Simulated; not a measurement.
# Spin valve Cu(110) / 4 Ni(110) / 7 Cu(110) / 4 Ni(110) / Cu(110) and its spacer series, part 3 of 3

Aim: conductance with parallel and antiparallel films against the spacer's thickness, first Cu(110) / 4 Ni(110) / 7 Cu(110) / 4 Ni(110) / Cu(110).

unnamed code; plane-wave DFT, PBE, PAW files, collinear spin; ballistic transport by layer matching (Landauer), zero bias; PAW set soft_1.

So far, junction conductance per cell (G₀): step 2 (parallel, 7-layer spacer) 0.822; step 3 (antiparallel, 7-layer spacer, alignment antiparallel) 0.704; step 6 (parallel, 8-layer spacer, spacer layers 8) 0.869; step 7 (antiparallel, 8-layer spacer, spacer layers 8, alignment antiparallel) 0.782. Also absolute magnetization (μB): step 2 4.53; step 3 4.55; step 6 4.54; step 7 4.57.

In doubt: warnings of the run leave room for a lower electronic state (steps 2, 6, 11), so energies may not be the lowest and differences between runs may mislead.

## 10. Parallel, 9-layer spacer, spacer layers 9

The spacer grows to 9 layers, parallel moments first.

This step: plane-wave DFT, PBE, PAW files, collinear spin; ballistic transport by layer matching (Landauer), zero bias; PAW set soft_1.

System of this step: Cu(110) / 4 Ni(110) / 9 Cu(110) / 4 Ni(110) / Cu(110). The cell holds 30 atoms: 22 Cu and 8 Ni. Its edges and angles: a = 2.556 Å, b = 3.615 Å, c = 37.590 Å, α = 90.0°, β = 90.0°, γ = 90.0°. It derives from Cu and Ni. Regions: lead, 13 atoms (13 Cu); films, 17 atoms (8 Ni and 9 Cu). The structure is stacked along c, and the current runs across the ab planes.

File input.yaml:

```yaml
crystal:
  lattice:
    - [2.5561627297, 0.0, 0.0]
    - [0.0, 3.61496, 0.0]
    - [0.0, 0.0, 37.5898775091]
  atoms:
    - { symbol: Cu, position: [0.0, 0.0, 0.0170003396] }
    - { symbol: Cu, position: [0.5, 0.5, 0.0510010187] }
    - { symbol: Cu, position: [0.0, 0.0, 0.0850016979] }
    - { symbol: Cu, position: [0.5, 0.5, 0.1190023771] }
    - { symbol: Cu, position: [0.0, 0.0, 0.1530030562] }
    - { symbol: Cu, position: [0.5, 0.5, 0.1870037354] }
    - { symbol: Ni, position: [0.0, 0.0, 0.2197531411], spin: 1.0 }
    - { symbol: Ni, position: [0.5, 0.5, 0.2512512734], spin: 1.0 }
    - { symbol: Ni, position: [0.0, 0.0, 0.2827494057], spin: 1.0 }
    - { symbol: Ni, position: [0.5, 0.5, 0.314247538], spin: 1.0 }
    - { symbol: Cu, position: [0.0, 0.0, 0.3469969438] }
    - { symbol: Cu, position: [0.5, 0.5, 0.3809976229] }
    - { symbol: Cu, position: [0.0, 0.0, 0.4149983021] }
    - { symbol: Cu, position: [0.5, 0.5, 0.4489989813] }
    - { symbol: Cu, position: [0.0, 0.0, 0.4829996604] }
    - { symbol: Cu, position: [0.5, 0.5, 0.5170003396] }
    - { symbol: Cu, position: [0.0, 0.0, 0.5510010187] }
    - { symbol: Cu, position: [0.5, 0.5, 0.5850016979] }
    - { symbol: Cu, position: [0.0, 0.0, 0.6190023771] }
    - { symbol: Ni, position: [0.5, 0.5, 0.6517517828], spin: 1.0 }
    - { symbol: Ni, position: [0.0, 0.0, 0.6832499151], spin: 1.0 }
    - { symbol: Ni, position: [0.5, 0.5, 0.7147480474], spin: 1.0 }
    - { symbol: Ni, position: [0.0, 0.0, 0.7462461797], spin: 1.0 }
    - { symbol: Cu, position: [0.5, 0.5, 0.7789955855] }
    - { symbol: Cu, position: [0.0, 0.0, 0.8129962646] }
    - { symbol: Cu, position: [0.5, 0.5, 0.8469969438] }
    - { symbol: Cu, position: [0.0, 0.0, 0.8809976229] }
    - { symbol: Cu, position: [0.5, 0.5, 0.9149983021] }
    - { symbol: Cu, position: [0.0, 0.0, 0.9489989813] }
    - { symbol: Cu, position: [0.5, 0.5, 0.9829996604] }
magnetization:
  spin_polarized: true
kpoints:
  mp_grid: { grid: [16, 12, 1] }
hamiltonian:
  xc: pbe
  pseudopotentials: { kind: paw, paw: { folder: soft_1 } }
scf:
  occupations: { method: fermi_dirac, width: 0.05 }
output:
  transmission:
    leads: [[0, 1]]
    kmesh: [18, 14]
    e_range: [-0.27, 0.27]
    de: 0.036
  write_potential: true
  write_density: true
  volumetric_format: npy
```

The run is started by

```bash
> dft run input.yaml --threads 8 --pin off --max-ram 15360MiB --backend cpu --events-out ev --progress --plain --runs-dir out
```

Numbers of over 12 decimals in the logs are rounded to 6 here.

What it wrote:

```text
[...]
Crystal: 30 atoms, lattice volume = 347.346 Å³
Basis set: ecut = 420 eV, 6837 PW (Γ)
Bands: 342, of which v1, the nominal top of the filled ones, is band 281 counted from 1 (280 counted from 0)
Symmetry: 8 space group operations
[...]
k-points: 63 of 192
[...]
Starting moments: Σ|m| = 8 μB on 8 of 30 sites
[...]
points     : 80, standing for a mesh of 18 x 14
[...]
filled         : 14.2 meV under the level at which it is neutral
    channels       : 1.369048e0 up, 1.369048e0 down
[...]
slowest decay  : 0.1419 /Å at (0.0556, 0.4286)
  junction   : crystal 0 to crystal 0, 0.00 to 35.03 Å
    transmission   : 1.039990e0 up, 6.323156e-1 down
[...]
resistance     : 4.4193e-4 Ω µm² beyond half of each lead's own
[key lines of the parts left out:]
SCF converged after 25 iterations
Magnetization: 3.9769 μB (282.9884 up, 279.0116 down)
Free energy (F): -192471.493127 eV
Fermi energy:    16.669604 eV
```

Elapsed: 14 min, on 8 threads of Intel Xeon at 2.70GHz, shared host; peak memory 10 GiB.

This step gave:

| Property | Result |
| --- | --- |
| free energy | -192471.4931 eV |
| energy at zero smearing | -192471.4062 eV |
| Fermi energy | 16.67 eV |
| magnetization | 3.977 μB |
| absolute magnetization | 4.702 μB |
| step of the lead's potential | 2.6 meV |
| lead conductance per cell | 1.362 G₀ |
| conductance of the junction | 6.86e14 S/m² |
| junction conductance per cell | 0.8176 G₀ |
| estimated errors of the junction's conductance | 0.1, 0.2, 9, 1, 1 % (energy step, band edges, k-mesh, leads' steps, distance from neutral) |
| area resistance that the stack adds (contact term taken off, spin by spin) | 0.4419 fΩ m² |

Per spin. Table of transmission, zone mean by energy, zero at the Fermi level:

```tsv
energy (eV)	T up	T down
-0.270	0.957	0.582
-0.234	0.948	0.557
-0.198	0.929	0.587
-0.162	0.961	0.509
-0.126	0.969	0.544
-0.090	0.988	0.542
-0.054	1.02	0.552
-0.018	1.04	0.590
0.018	1.04	0.632
0.054	1.05	0.627
0.090	1.07	0.695
0.126	1.09	0.719
0.162	1.10	0.710
0.198	1.12	0.727
0.234	1.13	0.722
0.270	1.14	0.769
```

The conductance of the junction is 6.9e14 S/m², 4.6 % over the 6.6e14 S/m² of the last finished run, within the error estimates, leads' steps apart, of 16 and 9 %.

## 11. Antiparallel, 9-layer spacer, spacer layers 9, alignment antiparallel

The second film's moments are reversed.

input.yaml: that of step 10 with these lines changed.

```diff
@@ -25,6 +25,6 @@
     - { symbol: Cu, position: [0.0, 0.0, 0.6190023771] }
-    - { symbol: Ni, position: [0.5, 0.5, 0.6517517828], spin: 1.0 }
-    - { symbol: Ni, position: [0.0, 0.0, 0.6832499151], spin: 1.0 }
-    - { symbol: Ni, position: [0.5, 0.5, 0.7147480474], spin: 1.0 }
-    - { symbol: Ni, position: [0.0, 0.0, 0.7462461797], spin: 1.0 }
+    - { symbol: Ni, position: [0.5, 0.5, 0.6517517828], spin: -1.0 }
+    - { symbol: Ni, position: [0.0, 0.0, 0.6832499151], spin: -1.0 }
+    - { symbol: Ni, position: [0.5, 0.5, 0.7147480474], spin: -1.0 }
+    - { symbol: Ni, position: [0.0, 0.0, 0.7462461797], spin: -1.0 }
     - { symbol: Cu, position: [0.5, 0.5, 0.7789955855] }
```

What it wrote:

```text
[...]
Crystal: 30 atoms, lattice volume = 347.346 Å³
Basis set: ecut = 420 eV, 6837 PW (Γ)
Bands: 342, of which v1, the nominal top of the filled ones, is band 281 counted from 1 (280 counted from 0)
Symmetry: 4 space group operations
[...]
k-points: 63 of 192
[...]
Starting moments: Σ|m| = 8 μB on 8 of 30 sites
[...]
points     : 80, standing for a mesh of 18 x 14
[...]
filled         : 12.0 meV under the level at which it is neutral
    channels       : 1.369048e0 up, 1.369048e0 down
[...]
slowest decay  : 0.1428 /Å at (0.0556, 0.4286)
  junction   : crystal 0 to crystal 0, 0.00 to 35.03 Å
    transmission   : 7.138470e-1 up, 7.130577e-1 down
[...]
resistance     : 8.0657e-4 Ω µm² beyond half of each lead's own
[key lines of the parts left out:]
SCF converged after 25 iterations
Magnetization: -0.0000 μB (281.0000 up, 281.0000 down)
Free energy (F): -192471.485270 eV
Fermi energy:    16.670082 eV
```

Wall time 20 min (8 threads); peak memory 10 GiB.

Numbers from this step:

```
free energy                                                                : -192471.4853 eV
energy at zero smearing                                                    : -192471.3948 eV
absolute magnetization                                                     : 4.571 μB
step of the lead's potential                                               : 2.1 meV
conductance of the junction                                                : 5.94e14 S/m²
junction conductance per cell                                              : 0.7090 G₀
estimated errors of the junction's conductance                             : 0, 0.2, 10.1, 77.9, 1.2 % (energy step, band edges, k-mesh, leads' steps, distance from neutral)
area resistance that the stack adds (contact term taken off, spin by spin) : 0.8066 fΩ m²
```

Per spin. The transmission, zone mean, T up = T down by energy, zero at the Fermi level:

```tsv
energy (eV)	transmission, zone mean, T up = T down
-0.270	0.653
-0.234	0.626
-0.198	0.575
-0.162	0.584
-0.126	0.603
-0.090	0.638
-0.054	0.678
-0.018	0.711
0.018	0.714
0.054	0.764
0.090	0.789
0.126	0.808
0.162	0.822
0.198	0.848
0.234	0.859
0.270	0.900
```

The conductance of the junction is 5.9e14 S/m², 13 % under the 6.9e14 S/m² of the last finished run, no more than the error estimates, leads' steps apart, of 9 and 10 % together. The estimate from the leads' steps, 78 %, is larger still.

## 12. All levels side by side

Times are for 8 threads of Intel Xeon at 2.70GHz, shared host. The runs compared:

```tsv
no.	spacer layers	alignment	conductance of the junction (S/m²)	magnetization (μB)	time	memory (GiB)
1	7	parallel	6.89e14	3.754	15 min	10
2	7	antiparallel	5.90e14	6.35e-6	20 min	11
3	8	parallel	7.29e14	3.784	14 min	10
4	8	antiparallel	6.55e14	-1.46e-6	19 min	10
5	9	parallel	6.86e14	3.977	14 min	10
6	9	antiparallel	5.94e14	-3.29e-7	20 min	10
```

## 13. Magnetoresistance, 9-layer spacer

This step: plane-wave DFT, PBE, PAW files, collinear spin; ballistic transport by layer matching (Landauer), zero bias; (parallel - antiparallel) / antiparallel conductance; PAW set soft_1.

This step gave:

- parallel: 6.86e14
- antiparallel: 5.94e14
- magnetoresistance: 15.31 %

Parallel films pass 0.686 and antiparallel ones 0.595×10¹⁵ S/m², a magnetoresistance of 15 %: one spin passes both films easily only when they are parallel.

## 14. Coupling energy, 9-layer spacer

This step: plane-wave DFT, PBE, PAW files, collinear spin; ballistic transport by layer matching (Landauer), zero bias; (E parallel - E antiparallel) / 2A, printed in mJ/m^2; PAW set soft_1.

Numbers from this step:

```
E parallel less E antiparallel : -0.01137 eV
coupling of the two films      : -9.857 mJ/m²
```

The parallel state lies lower, by 11 meV per cell.

## 15. Magnetoresistance against the spacer

This step: plane-wave DFT, PBE, PAW files, collinear spin; ballistic transport by layer matching (Landauer), zero bias; against the spacer's thickness; PAW set soft_1.

Table of magnetoresistance by spacer:

```tsv
spacer (layers)	magnetoresistance (%)
7.000	16.8
8.000	11.2
9.000	15.3
```

## 16. Coupling against the spacer

Coupling of the two films against spacer:

```tsv
spacer (layers)	coupling of the two films (mJ/m²)
7.000	4.77
8.000	5.78
9.000	-9.86
```

## 17. Outcome

```
magnetoresistance, 7 spacer layers              : 16.8 %
magnetoresistance, 8 spacer layers              : 11.2 %
magnetoresistance, 9 spacer layers              : 15.3 %
E parallel less E antiparallel, 7 spacer layers : 5.50 meV
E parallel less E antiparallel, 8 spacer layers : 6.67 meV
E parallel less E antiparallel, 9 spacer layers : -11.4 meV
```

In words: The ballistic magnetoresistance lies between 11 and 17 % over these spacers. The energy difference changes sign 1 time along the series. Oscillations are known from such multilayers, but so few spacers, one k-point along the stack and the coupling across the lead don't show one. The cell repeats, so the films also couple across the lead, and with one k-point along the stack and this mesh differences under about 1 meV aren't converged. Interfaces are ideal and not relaxed. One magnetic start was tried for each arrangement, and the two spins conduct in parallel without mixing. The program's error estimates for the conductances, leads' steps apart, run from 8 to 16 %. The program's estimate of the error from the leads' steps alone runs to 50704 %, although the steps are small; only longer leads would test it. Ni(110) is stretched by 2.6 % in plane to fit Cu(110), at its own atomic volume.

[Logs are printed without paths, hosts, clocks, repeated set-up lines and the standing remarks that a program may print on its own settings, such as how far it seeks lower states.]

[Hosts, paths, dates, database ids (printed as entryN), source tags and the programs' standing remarks are cut or masked in the printed files.]
